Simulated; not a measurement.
# I(V) of Ir(111) / 4.5 Å vacuum / Os(0001)

Aim: the current through Ir(111) / 4.5 Å vacuum / Os(0001) against voltage, with the density solved under bias.

Method: plane-wave DFT, PBEsol, PAW files; density and current solved under bias between two reservoirs (Landauer), atoms on ideal sites; PAW set soft_1.

### 1. Set-up

The cell holds 23 atoms: 11 Ir and 12 Os. Its edges and angles: a = 2.715 Å, b = 2.715 Å, c = 64.763 Å, α = 90.0°, β = 90.0°, γ = 120.0°. It derives from Ir and Os. Regions: left lead, 11 atoms (11 Ir); right lead, 12 atoms (12 Os). Vacuum lies along c.

### 2. The bias sweep

The density is solved on a 8×8 mesh with one point along the slab's normal, since vacuum closes the cell; the transmission takes a finer 18×18 mesh, because tunnelling weighs small parts of the zone. The current is taken at 300 K, and the energy step of 0.036 eV resolves that Fermi function; the density is filled with the wider smearing of 0.1 eV, which the coarser mesh needs. The outer part of each lead acts as a reservoir. Both signs of the bias are run because the two electrodes differ.

The input, input.yaml:

```yaml
crystal:
  lattice:
    - [2.7148657757, 0.0, 0.0]
    - [-1.3574328878, 2.3511427296, 0.0]
    - [0.0, 0.0, 64.7629740873]
  atoms:
    - { symbol: Ir, position: [0.0, 0.0, 0.1080864506] }
    - { symbol: Ir, position: [0.3333333333, 0.6666666667, 0.1423140113] }
    - { symbol: Ir, position: [0.6666666667, 0.3333333333, 0.1765415719] }
    - { symbol: Ir, position: [0.0, 0.0, 0.2107691326] }
    - { symbol: Ir, position: [0.3333333333, 0.6666666667, 0.2449966932] }
    - { symbol: Ir, position: [0.6666666667, 0.3333333333, 0.2792242539] }
    - { symbol: Ir, position: [0.0, 0.0, 0.3134518145] }
    - { symbol: Ir, position: [0.3333333333, 0.6666666667, 0.3476793752] }
    - { symbol: Ir, position: [0.6666666667, 0.3333333333, 0.3819069358] }
    - { symbol: Ir, position: [0.0, 0.0, 0.4161344965] }
    - { symbol: Ir, position: [0.3333333333, 0.6666666667, 0.4503620571] }
    - { symbol: Os, position: [0.3333333333, 0.6666666667, 0.5198462039] }
    - { symbol: Os, position: [0.6666666667, 0.3333333333, 0.5536705081] }
    - { symbol: Os, position: [0.3333333333, 0.6666666667, 0.5874948122] }
    - { symbol: Os, position: [0.6666666667, 0.3333333333, 0.6213191163] }
    - { symbol: Os, position: [0.3333333333, 0.6666666667, 0.6551434205] }
    - { symbol: Os, position: [0.6666666667, 0.3333333333, 0.6889677246] }
    - { symbol: Os, position: [0.3333333333, 0.6666666667, 0.7227920287] }
    - { symbol: Os, position: [0.6666666667, 0.3333333333, 0.7566163329] }
    - { symbol: Os, position: [0.3333333333, 0.6666666667, 0.790440637] }
    - { symbol: Os, position: [0.6666666667, 0.3333333333, 0.8242649411] }
    - { symbol: Os, position: [0.3333333333, 0.6666666667, 0.8580892453] }
    - { symbol: Os, position: [0.6666666667, 0.3333333333, 0.8919135494] }
kpoints:
  mp_grid: { grid: [8, 8, 1] }
hamiltonian:
  xc: pbesol
  pseudopotentials: { kind: paw, paw: { folder: soft_1 }, xc_functional: pbe }
scf:
  occupations: { method: fermi_dirac, width: 0.1 }
  max_iter: 80
output:
  current_voltage:
    leads: [[4, 5], [16, 18]]
    bias: [0.5, -0.5, 1.0, -1.0]
    kmesh: [18, 18]
    de: 0.036
    electrode_ends: [10, 11]
  write_potential: true
  write_density: true
  volumetric_format: npy
  elf: true
```

On the command line:

```bash
> dft run input.yaml --threads 4 --pin off --max-ram 15360MiB --backend cpu --events-out ev --progress --plain --runs-dir out
```

Numbers of over 12 decimals in the logs are rounded to 6 here.

Output:

```text
Engine: dft, aarch64-unknown-linux-gnu
Pseudopotentials: kind: paw
Pseudopotential: Ir, paw, valence charge 17, recommended cutoff 420 eV (normal), soft_1/Ir.paw
Pseudopotential: Os, paw, valence charge 16, recommended cutoff 420 eV (normal), soft_1/Os.paw
Functional definition: PBEsol
  exchange = pbesol_x
  correlation = pbesol_c
Crystal: 23 atoms, lattice volume = 413.384 Å³
Basis set: ecut = 420 eV, 8167 PW (Γ)
Bands: 228, of which v1, the nominal top of the filled ones, is band 190 counted from 1 (189 counted from 0)
Symmetry: 6 space group operations
Space group: P3m1 (ITA 156), of the structure as read, at distance tolerance 7.4e-5 Å
k-points: 10 of 64 (time reversal used)
Non-local potential: Ir, projectors of the file, l = 0: 3, l = 1: 2, l = 2: 2, l = 3: 1
Non-local potential: Os, projectors of the file, l = 0: 3, l = 1: 2, l = 2: 2, l = 3: 1
PAW form: soft (Blöchl's): semilocal exchange-correlation on the pseudo side does not see the compensation charge
PAW frozen core: Ir, regenerated for the run's functional, and the local potential with it (the file was generated under x = pbe(κ = 0.804, μ = 0.219515), c = pbe(β = 0.066725))
PAW frozen core: Os, regenerated for the run's functional, and the local potential with it (the file was generated under x = pbe(κ = 0.804, μ = 0.219515), c = pbe(β = 0.066725))
PAW one-centre angular grid: Ir, 590 points (default); XC on 64 Gauss nodes
PAW one-centre angular grid: Os, 590 points (default); XC on 64 Gauss nodes
Initial wavefunctions: pseudopotential atomic-orbital guess
Functional: x = pbesol(κ = 0.804, μ = 0.123457), c = pbesol(β = 0.046)
SCF iter   1: F=—  HF=-264832.256084 eV  |F-HF|=—  |Δ(HF+E_count)|=         —  Δρ=5.38e-2  dr2=4.62e2  ethr=3.10e-3  ⟨swp⟩=6.9  Hψ=8799  notcnv=0  defer=28
preconditioner: auto → LDOS  [metal: Δε(μ)=0.036 eV  Ē_g=6.398 eV  σ=0.100 eV  W_gap=0.09  n_scr=96 (ndim 8)  ℏωp=25.5 eV  f_vac=0.185  D(μ)=18.79/eV (n_scr^D=184)  β→1.0]
SCF iter   2: F=—  HF=-264831.024385 eV  |F-HF|=—  |Δ(HF+E_count)|=    1.23e0  Δρ=4.15e-2  dr2=5.39e1  ethr=3.10e-3  ⟨swp⟩=3.0  Hψ=4793  notcnv=0  defer=63
SCF iter   3: F=—  HF=-264828.176814 eV  |F-HF|=—  |Δ(HF+E_count)|=    2.85e0  Δρ=9.12e-3  dr2=8.03e0  ethr=3.10e-3  ⟨swp⟩=3.0  Hψ=4921  notcnv=0  defer=58
SCF iter   4: F=—  HF=-264827.963056 eV  |F-HF|=—  |Δ(HF+E_count)|=   2.14e-1  Δρ=2.45e-3  dr2=2.91e-1  ethr=2.12e-3  ⟨swp⟩=2.0  Hψ=2991  notcnv=0  defer=58
SCF iter   5: F=—  HF=-264827.971889 eV  |F-HF|=—  |Δ(HF+E_count)|=   8.83e-3  Δρ=8.73e-4  dr2=1.14e-2  ethr=7.69e-5  ⟨swp⟩=2.1  Hψ=3261  notcnv=0  defer=58
SCF iter   6: F=—  HF=-264827.972146 eV  |F-HF|=—  |Δ(HF+E_count)|=   2.56e-4  Δρ=5.82e-4  dr2=5.00e-3  ethr=3.02e-6  ⟨swp⟩=3.0  Hψ=4541  notcnv=0  defer=58
SCF iter   7: F=—  HF=-264827.971388 eV  |F-HF|=—  |Δ(HF+E_count)|=   7.58e-4  Δρ=3.19e-4  dr2=1.52e-3  ethr=1.32e-6  ⟨swp⟩=2.1  Hψ=3163  notcnv=0  defer=58
SCF iter   8: F=—  HF=-264827.971107 eV  |F-HF|=—  |Δ(HF+E_count)|=   2.80e-4  Δρ=6.38e-5  dr2=8.86e-5  ethr=4.01e-7  ⟨swp⟩=2.1  Hψ=3595  notcnv=0  defer=58
SCF iter   9: F=—  HF=-264827.971513 eV  |F-HF|=—  |Δ(HF+E_count)|=   4.06e-4  Δρ=3.20e-5  dr2=4.28e-5  ethr=2.34e-8  ⟨swp⟩=2.9  Hψ=4134  notcnv=0  defer=58
SCF iter  10: F=—  HF=-264827.971514 eV  |F-HF|=—  |Δ(HF+E_count)|=   3.85e-7  Δρ=2.23e-5  dr2=1.10e-5  ethr=1.13e-8  ⟨swp⟩=2.0  Hψ=3151  notcnv=0  defer=58
SCF iter  11: F=—  HF=-264827.971513 eV  |F-HF|=—  |Δ(HF+E_count)|=   1.04e-6  Δρ=6.70e-6  dr2=6.24e-7  ethr=2.91e-9  ⟨swp⟩=2.2  Hψ=3214  notcnv=0  defer=58
SCF iter  12: F=-264827.971513 eV  HF=-264827.971513 eV  |F-HF|=3.28e-8  |Δ(HF+E_count)|=   1.19e-7  Δρ=2.20e-6  dr2=5.61e-8  ethr=2.64e-11  ⟨swp⟩=11.4  Hψ=7854  notcnv=0
SCF 1 converged in 12 iterations: F = -264827.971513 eV  dr2 = 5.61e-8
  greatest PAW one-centre occupation: 1.000 electrons in one spin orbital (limit 2), on the Ir atom at site 2 (counted from 0), in its partial waves of l = 0
bias +0 V, iteration  1: dr2 2.18e-1 eV, mean Fermi level 18.9092 eV
bias +0 V, iteration  2: dr2 9.00e-3 eV, mean Fermi level 18.9122 eV
bias +0 V, iteration  3: dr2 7.74e-4 eV, mean Fermi level 18.9121 eV
bias +0 V, iteration  4: dr2 6.34e-5 eV, mean Fermi level 18.9123 eV
bias +0 V, iteration  5: dr2 4.63e-6 eV, mean Fermi level 18.9123 eV
bias +0 V, iteration  6: dr2 3.71e-7 eV, mean Fermi level 18.9124 eV
bias +0 V, iteration  7: dr2 7.95e-8 eV, mean Fermi level 18.9124 eV
bias +0.5 V, iteration  1: dr2 6.23e2 eV, mean Fermi level 18.8380 eV
bias +0.5 V, iteration  2: dr2 1.14e2 eV, mean Fermi level 18.8740 eV
bias +0.5 V, iteration  3: dr2 8.01e-1 eV, mean Fermi level 18.9075 eV
bias +0.5 V, iteration  4: dr2 4.46e-2 eV, mean Fermi level 18.9074 eV
bias +0.5 V, iteration  5: dr2 8.25e-4 eV, mean Fermi level 18.9075 eV
bias +0.5 V, iteration  6: dr2 4.75e-4 eV, mean Fermi level 18.9073 eV
bias +0.5 V, iteration  7: dr2 3.40e-5 eV, mean Fermi level 18.9074 eV
bias +0.5 V, iteration  8: dr2 6.16e-7 eV, mean Fermi level 18.9073 eV
bias +0.5 V, iteration  9: dr2 1.27e-7 eV, mean Fermi level 18.9073 eV
bias +0.5 V, iteration 10: dr2 1.17e-8 eV, mean Fermi level 18.9073 eV
bias -0.5 V, iteration  1: dr2 2.61e-2 eV, mean Fermi level 18.9193 eV
bias -0.5 V, iteration  2: dr2 1.07e-1 eV, mean Fermi level 18.9183 eV
bias -0.5 V, iteration  3: dr2 4.07e-2 eV, mean Fermi level 18.9187 eV
bias -0.5 V, iteration  4: dr2 8.42e-3 eV, mean Fermi level 18.9193 eV
bias -0.5 V, iteration  5: dr2 3.52e-4 eV, mean Fermi level 18.9196 eV
bias -0.5 V, iteration  6: dr2 1.84e-4 eV, mean Fermi level 18.9194 eV
bias -0.5 V, iteration  7: dr2 2.21e-4 eV, mean Fermi level 18.9191 eV
[...]
bias -1 V, iteration  2: dr2 5.75e-1 eV, mean Fermi level 18.9267 eV
bias -1 V, iteration  3: dr2 6.62e-2 eV, mean Fermi level 18.9309 eV
bias -1 V, iteration  4: dr2 2.33e-3 eV, mean Fermi level 18.9319 eV
bias -1 V, iteration  5: dr2 1.15e-3 eV, mean Fermi level 18.9301 eV
bias -1 V, iteration  6: dr2 1.81e-4 eV, mean Fermi level 18.9304 eV
bias -1 V, iteration  7: dr2 1.75e-5 eV, mean Fermi level 18.9305 eV
bias -1 V, iteration  8: dr2 1.09e-6 eV, mean Fermi level 18.9305 eV
bias -1 V, iteration  9: dr2 7.33e-8 eV, mean Fermi level 18.9304 eV
transmission: 152 of 1517 steps passed
transmission: 304 of 1517 steps passed
[...]
transmission: 1517 of 1517 steps passed
WARN: The output density's exchange-correlation potential varies sharply where the density is thin. Do not read a vacuum level from v_tot or v_xc, or from such a field of the output density. On a cell that repeats whose density bears no net charge and no dipole along the vacuum's axis use v_es (v_loc + v_h of the components); under efield.dipole_correction with no amplitude use v_es + v_field, which holds any externa [...]
SCF converged after 12 iterations
Free energy (F): -264827.971513 eV
Harris-Foulkes:  -264827.971513 eV  (|F-HF|=3.28e-8)
Internal energy: -264827.213394 eV  (E = F + TS)
E sigma→0 (E₀):  -264827.592453 eV
Entropy (-TS):   -0.758119 eV (-32.962 meV/atom)
Fermi energy:    18.905886 eV
--- Per-component energies (eV) ---
  E_band       = -4297.202220
  E_kinetic    = 11831.844114
  E_local      = -643336.060698  (includes V_loc(G=0)·N_el)
  E_nonlocal   = 4514.763935
  E_hartree    = 317295.463516
  E_xc         = -5304.450177
  E_vxc        = -5763.921507  (∫ρ·V_xc dr)
  E_paw        = -207406.681836  (= ΣΔE_a)
  E_vpaw       = -6134.706605  (= ΣTr[D̂ρ^β])
  E_aug_tail   = 0.009058  (compensation charges beyond the density's cutoff)
  E_ewald      = 257572.003892
  E_core_change = 5.894802  (= ΣΔE_core)
  E_smearing   = -0.758119  (= −TS)
  E_closure    = 0.000000  (closes the sum)
  Σ components = -264827.971513   (vs F -264827.971513, Δ=0.00e0)
--- Band table (eV; the first three rows and the last of 10) ---
  k-point 0: bands = [... 186 lower, 17.6838, 17.6886, 17.6886, 17.7109, 17.7109, 17.8601, 17.8601, 17.9923, ... 34 higher]
  k-point 1: bands = [... 186 lower, 17.2691, 17.3518, 17.4646, 17.5191, 17.5435, 17.5519, 17.6672, 17.7927, ... 34 higher]
  k-point 2: bands = [... 186 lower, 17.9528, 18.0396, 18.0446, 18.1230, 18.1370, 18.1374, 18.1959, 18.3206, ... 34 higher]
  k-point 9: bands = [... 186 lower, 19.3254, 19.4202, 19.5522, 19.5831, 19.5941, 19.7454, 19.7528, 19.8471, ... 34 higher]
--- Current–voltage curve ---
  leads      : [4, 5] from 7.00 to 29.17 and [16, 18] from 33.67 to 57.76 Å, reservoirs outside 21.11 and 42.43
  electrodes : end at 29.17 and 33.67 Å
  density    : 251 bands, filled at a thermal energy of 1.000e-1 eV; current at 300 K
  bias (V)   current (A)   every other point   every other energy   edges, levels   drop (V)   electrons moved   misfit (meV)   iterations
        +0      0.0000e0            0.0000e0             0.0000e0        0.0000e0     +0.000            0.00e0           61.6   7
      +0.5     4.4245e-6           3.8668e-6            4.4324e-6       2.4196e-9     +0.450           5.40e-3           56.5   10
      -0.5    -5.2299e-6          -4.2023e-6           -5.2672e-6       7.3174e-9     -0.436          -5.11e-3           95.9   12
        +1     9.5352e-6           9.0480e-6            9.5235e-6       2.0922e-7     +0.914           1.19e-2           60.6   9
        -1    -9.7158e-6          -8.7281e-6           -9.6872e-6       3.2054e-9     -0.852          -9.58e-3          132.3   9
  At 0 V the conductance is 9.1185e-6 S, 1.4285e14 S/m².
```

The job ended after 14 min (4 threads of Arm Neoverse V1, shared host; peak memory 2.8 GiB; 46 min of CPU time).

Numbers from this step:

| Property | Result |
| --- | --- |
| free energy | -264827.9715 eV |
| energy at zero smearing | -264827.5925 eV |
| Fermi energy | 18.91 eV |
| conductance at 0 V | 1.43e14 S/m² |
| conductance at 0 V per cell | 0.1177 G₀ |
| current at 0.5 V | 4.42e-6 A |
| voltage drop at 0.5 V | 0.4497 V |
| current at -0.5 V | -5.23e-6 A |
| voltage drop at -0.5 V | -0.4364 V |
| current at 1 V | 9.54e-6 A |
| voltage drop at 1 V | 0.9137 V |
| current at -1 V | -9.72e-6 A |
| voltage drop at -1 V | -0.8522 V |
| cell area | 6.383 Å² |
| I/V at the lowest positive bias, per cell | 0.1142 G₀ |

Cell area 6.383 Å². Table of current through one cell, I by bias:

| bias (V) | current through one cell, I (μA) |
| --- | --- |
| -1.000 | -9.72 |
| -0.500 | -5.23 |
| 0.000 | 0 |
| 0.500 | 4.42 |
| 1.000 | 9.54 |

Curves for up to five of the biases; the window between the two Fermi levels is ±V/2. Transmission per spin, zone mean against energy, zero at the mean Fermi level; read off at these points:

```csv
energy (eV),0 V,0.5 V,-0.5 V,1 V,-1 V
-0.792,-,-,-,0.157,0.139
-0.720,-,-,-,0.148,0.131
-0.648,-,-,-,0.151,0.125
-0.612,-,-,-,0.151,0.128
-0.540,-,0.141,0.152,0.134,0.112
-0.468,-,0.171,0.154,0.142,0.0989
-0.396,-,0.156,0.160,0.125,0.140
-0.360,-,0.136,0.150,0.120,0.146
-0.288,0.165,0.115,0.139,0.112,0.152
-0.216,0.145,0.143,0.144,0.106,0.144
-0.144,0.109,0.119,0.163,0.107,0.141
-0.108,0.0985,0.114,0.175,0.106,0.126
-0.036,0.137,0.108,0.146,0.123,0.137
0.000,0.115,0.105,0.126,0.125,0.151
0.036,0.112,0.136,0.120,0.125,0.162
0.108,0.110,0.103,0.130,0.126,0.133
0.144,0.109,0.106,0.123,0.130,0.137
0.216,0.133,0.106,0.104,0.158,0.104
0.288,0.102,0.105,0.0977,0.119,0.103
0.360,-,0.116,0.0999,0.109,0.102
0.396,-,0.139,0.0977,0.122,0.0921
0.468,-,0.116,0.0957,0.111,0.0818
0.540,-,0.113,0.108,0.146,0.0824
0.612,-,-,-,0.138,0.0828
0.648,-,-,-,0.126,0.0833
0.720,-,-,-,0.156,0.0800
0.792,-,-,-,0.172,0.108
```

Table of open channels of the leads at 0 V, zone mean by energy, zero at the Fermi level:

| energy (eV) | channels left | channels right |
| --- | --- | --- |
| -0.288 | 1.45 | 1.23 |
| -0.252 | 1.45 | 1.25 |
| -0.216 | 1.45 | 1.28 |
| -0.180 | 1.41 | 1.21 |
| -0.144 | 1.41 | 1.17 |
| -0.108 | 1.41 | 1.13 |
| -0.072 | 1.49 | 1.13 |
| -0.036 | 1.52 | 1.21 |
| 0.000 | 1.56 | 1.24 |
| 0.036 | 1.65 | 1.13 |
| 0.072 | 1.69 | 1.13 |
| 0.108 | 1.65 | 1.15 |
| 0.144 | 1.73 | 1.19 |
| 0.180 | 1.77 | 1.19 |
| 0.216 | 1.88 | 1.17 |
| 0.252 | 1.78 | 1.24 |
| 0.288 | 1.71 | 1.24 |

Table of Hartree potential energy less that at 0 V, planar mean by z:

```
z (Å)  0.5 V (eV)  -0.5 V (eV)  1 V (eV)  -1 V (eV)
  0.0    -0.00655      0.00851   -0.0114     0.0219
  2.5       0.112       -0.113     0.227     -0.218
  5.0       0.224       -0.226     0.453     -0.443
  7.5       0.245       -0.242     0.496     -0.480
 10.0       0.244       -0.242     0.496     -0.480
 12.5       0.241       -0.239     0.490     -0.475
 15.0       0.237       -0.235     0.482     -0.467
 17.5       0.235       -0.233     0.476     -0.460
 20.0       0.236       -0.231     0.476     -0.453
 22.5       0.242       -0.236     0.486     -0.461
 25.0       0.235       -0.227     0.474     -0.445
 27.5       0.233       -0.230     0.466     -0.443
 30.0       0.222       -0.219     0.444     -0.433
 32.5     -0.0824       0.0709    -0.204      0.117
 35.0      -0.153        0.152    -0.323      0.287
 37.5      -0.184        0.171    -0.390      0.312
 40.0      -0.209        0.193    -0.434      0.357
 42.5      -0.219        0.210    -0.450      0.415
 45.0      -0.227        0.228    -0.456      0.455
 47.5      -0.238        0.241    -0.473      0.485
 50.0      -0.246        0.248    -0.487      0.499
 52.5      -0.253        0.254    -0.498      0.512
 55.0      -0.257        0.258    -0.507      0.520
 57.5      -0.257        0.258    -0.506      0.520
 60.0      -0.227        0.233    -0.452      0.469
 62.5      -0.114        0.118    -0.227      0.239
```

Electrostatic potential energy in the ca plane at fractional y = 0.667, with atoms of Ir and Os within 0.2 Å of it. With pseudopotentials it is smooth inside the atoms' cores, unlike the true potential.

Ten even steps from '0' (-57 eV) to '9' (24 eV), each cell a mean:
```
98755788755789988999999999988899865689988899
98755788755789988999999999988899865689988899
99866899877899866789999999865689876789865689
89888999988998521479999998631268988898631258
79999999999997300158999998400038999998400037
79999999999997300158999998400038999998400037
89988999988998521379999998621258988898621258
89877899877899755789999999865689877789865689
```
Columns run along c (16.0 Å, from fractional 0.36 to 0.61 of the cell; values clipped at the 3rd and 97th percentile), rows up along a (2.7 Å). Atoms in or near the plane, at fractional coordinates: Ir at (0.45, 0.33), Os at (0.52, 0.33), Os at (0.59, 0.33).

Valence density in the ca plane at fractional y = 0.667, with atoms of Ir and Os within 0.2 Å of it. It is the smooth field of the valence electrons, not physical close to the nuclei.

Ten even steps from '0' (0.0 e/Å³) to '9' (9.0 e/Å³), each cell a mean:
```
00111000012100000000000000000000012100000000
00121100012100000000000000000000012100000000
00011000011000011100000000011100001000011100
00000000000000255300000000135410000000135410
10000000000001499610000000279730000000268730
10000000000001499610000000279730000000268730
00000000000000256310000000146410000000146410
00011000011000012100000000011100001000011100
```
Columns run along c (16.0 Å, from fractional 0.36 to 0.61 of the cell), rows up along a (2.7 Å). Atoms in or near the plane, at fractional coordinates: Ir at (0.45, 0.33), Os at (0.52, 0.33), Os at (0.59, 0.33).

ELF in the ca plane at fractional y = 0.667, with atoms of Ir and Os within 0.2 Å of it. It is the smooth field of the valence electrons, not physical close to the nuclei.

Values, 5 rows by 16 columns, each cell a mean:
```
0.30 0.41 0.32 0.40 0.31 0.30 0.33 0.14 0.12 0.36 0.34 0.29 0.40 0.29 0.34 0.33
0.30 0.35 0.29 0.34 0.29 0.35 0.34 0.14 0.10 0.29 0.37 0.32 0.34 0.32 0.36 0.33
0.30 0.29 0.21 0.28 0.30 0.52 0.47 0.14 0.08 0.35 0.56 0.36 0.30 0.33 0.54 0.43
0.30 0.29 0.19 0.28 0.29 0.51 0.48 0.14 0.08 0.38 0.54 0.36 0.31 0.32 0.53 0.44
0.30 0.31 0.27 0.32 0.29 0.42 0.38 0.14 0.09 0.29 0.45 0.34 0.30 0.33 0.43 0.36
```
Columns run along c (16.0 Å, from fractional 0.36 to 0.61 of the cell), rows up along a (2.7 Å). Atoms in or near the plane, at fractional coordinates: Ir at (0.45, 0.33), Os at (0.52, 0.33), Os at (0.59, 0.33).

The biased cycles converged, and the potential of a lead differs from one period to the next by at most 132 meV, more than the few hundredths of an eV wanted.

By hand: at 1 V the transmission averages 0.122 per spin between −V/2 and V/2, so I ≈ G0 T V = 7.748×10⁻⁵ S × 0.122 × 1 V = 9.5e-6 A, against 9.5e-6 A from the program's sum.

### 3. Slope of the curve

This step: plane-wave DFT, PBEsol, PAW files; density and current solved under bias between two reservoirs (Landauer), differences of the sweep; PAW set soft_1.

dI/dV by differences against bias:

```
bias (V)  dI/dV by differences (G0 a cell)
  -0.750                             0.116
  -0.250                             0.135
   0.250                             0.114
   0.750                             0.132
```

Rectification, by row:

| \|V\| (V) | I(+V) / \|I(-V)\| |
| --- | --- |
| 0.5 | 0.846 |
| 1 | 0.9814 |

### 4. What came out

* conductance at 0 V: 1.4e14 S/m²
* current density at -1 V: -1.52e14 A/m²
* current density at -0.5 V: -8.19e13 A/m²
* current density at 0.5 V: 6.93e13 A/m²
* current density at 1 V: 1.49e14 A/m²
* voltage drop at 1 V: 0.914 V

**Reading.** The junction passes 1.5e14 A/m² at 1 V and has a conductance of 1.4e14 S/m² at 0 V. With 0.12 G0 per surface cell the junction lies between tunnelling and contact. 91.4 % of the bias falls between the cuts in the two leads at 1 V, the rest at the reservoirs. From 0.5 to 1 V in size, I/V changes by a factor of 1.1 on the positive branch (near linear) and 0.93 on the negative one (near linear). At ±1 V the two directions differ by 1.9 % (3.7 % on the half mesh), too little to show a rectification. The leads' potential fails to repeat by up to 132 meV, more than the few hundredths of an eV wanted. On every other k-point the current differs by up to 20 % (at -0.5 V), so the mesh isn't converged. Spin-orbit coupling is left out, which matters for Ir and Os. Os(0001) is compressed by 0.70 % in plane to fit Ir(111), at its own atomic volume.

[Logs are printed without paths, hosts, clocks, repeated set-up lines and the standing remarks that a program may print on its own settings, such as how far it seeks lower states.]

[Hosts, paths, dates, database ids (printed as entryN), source tags and the programs' standing remarks are cut or masked in the printed files.]
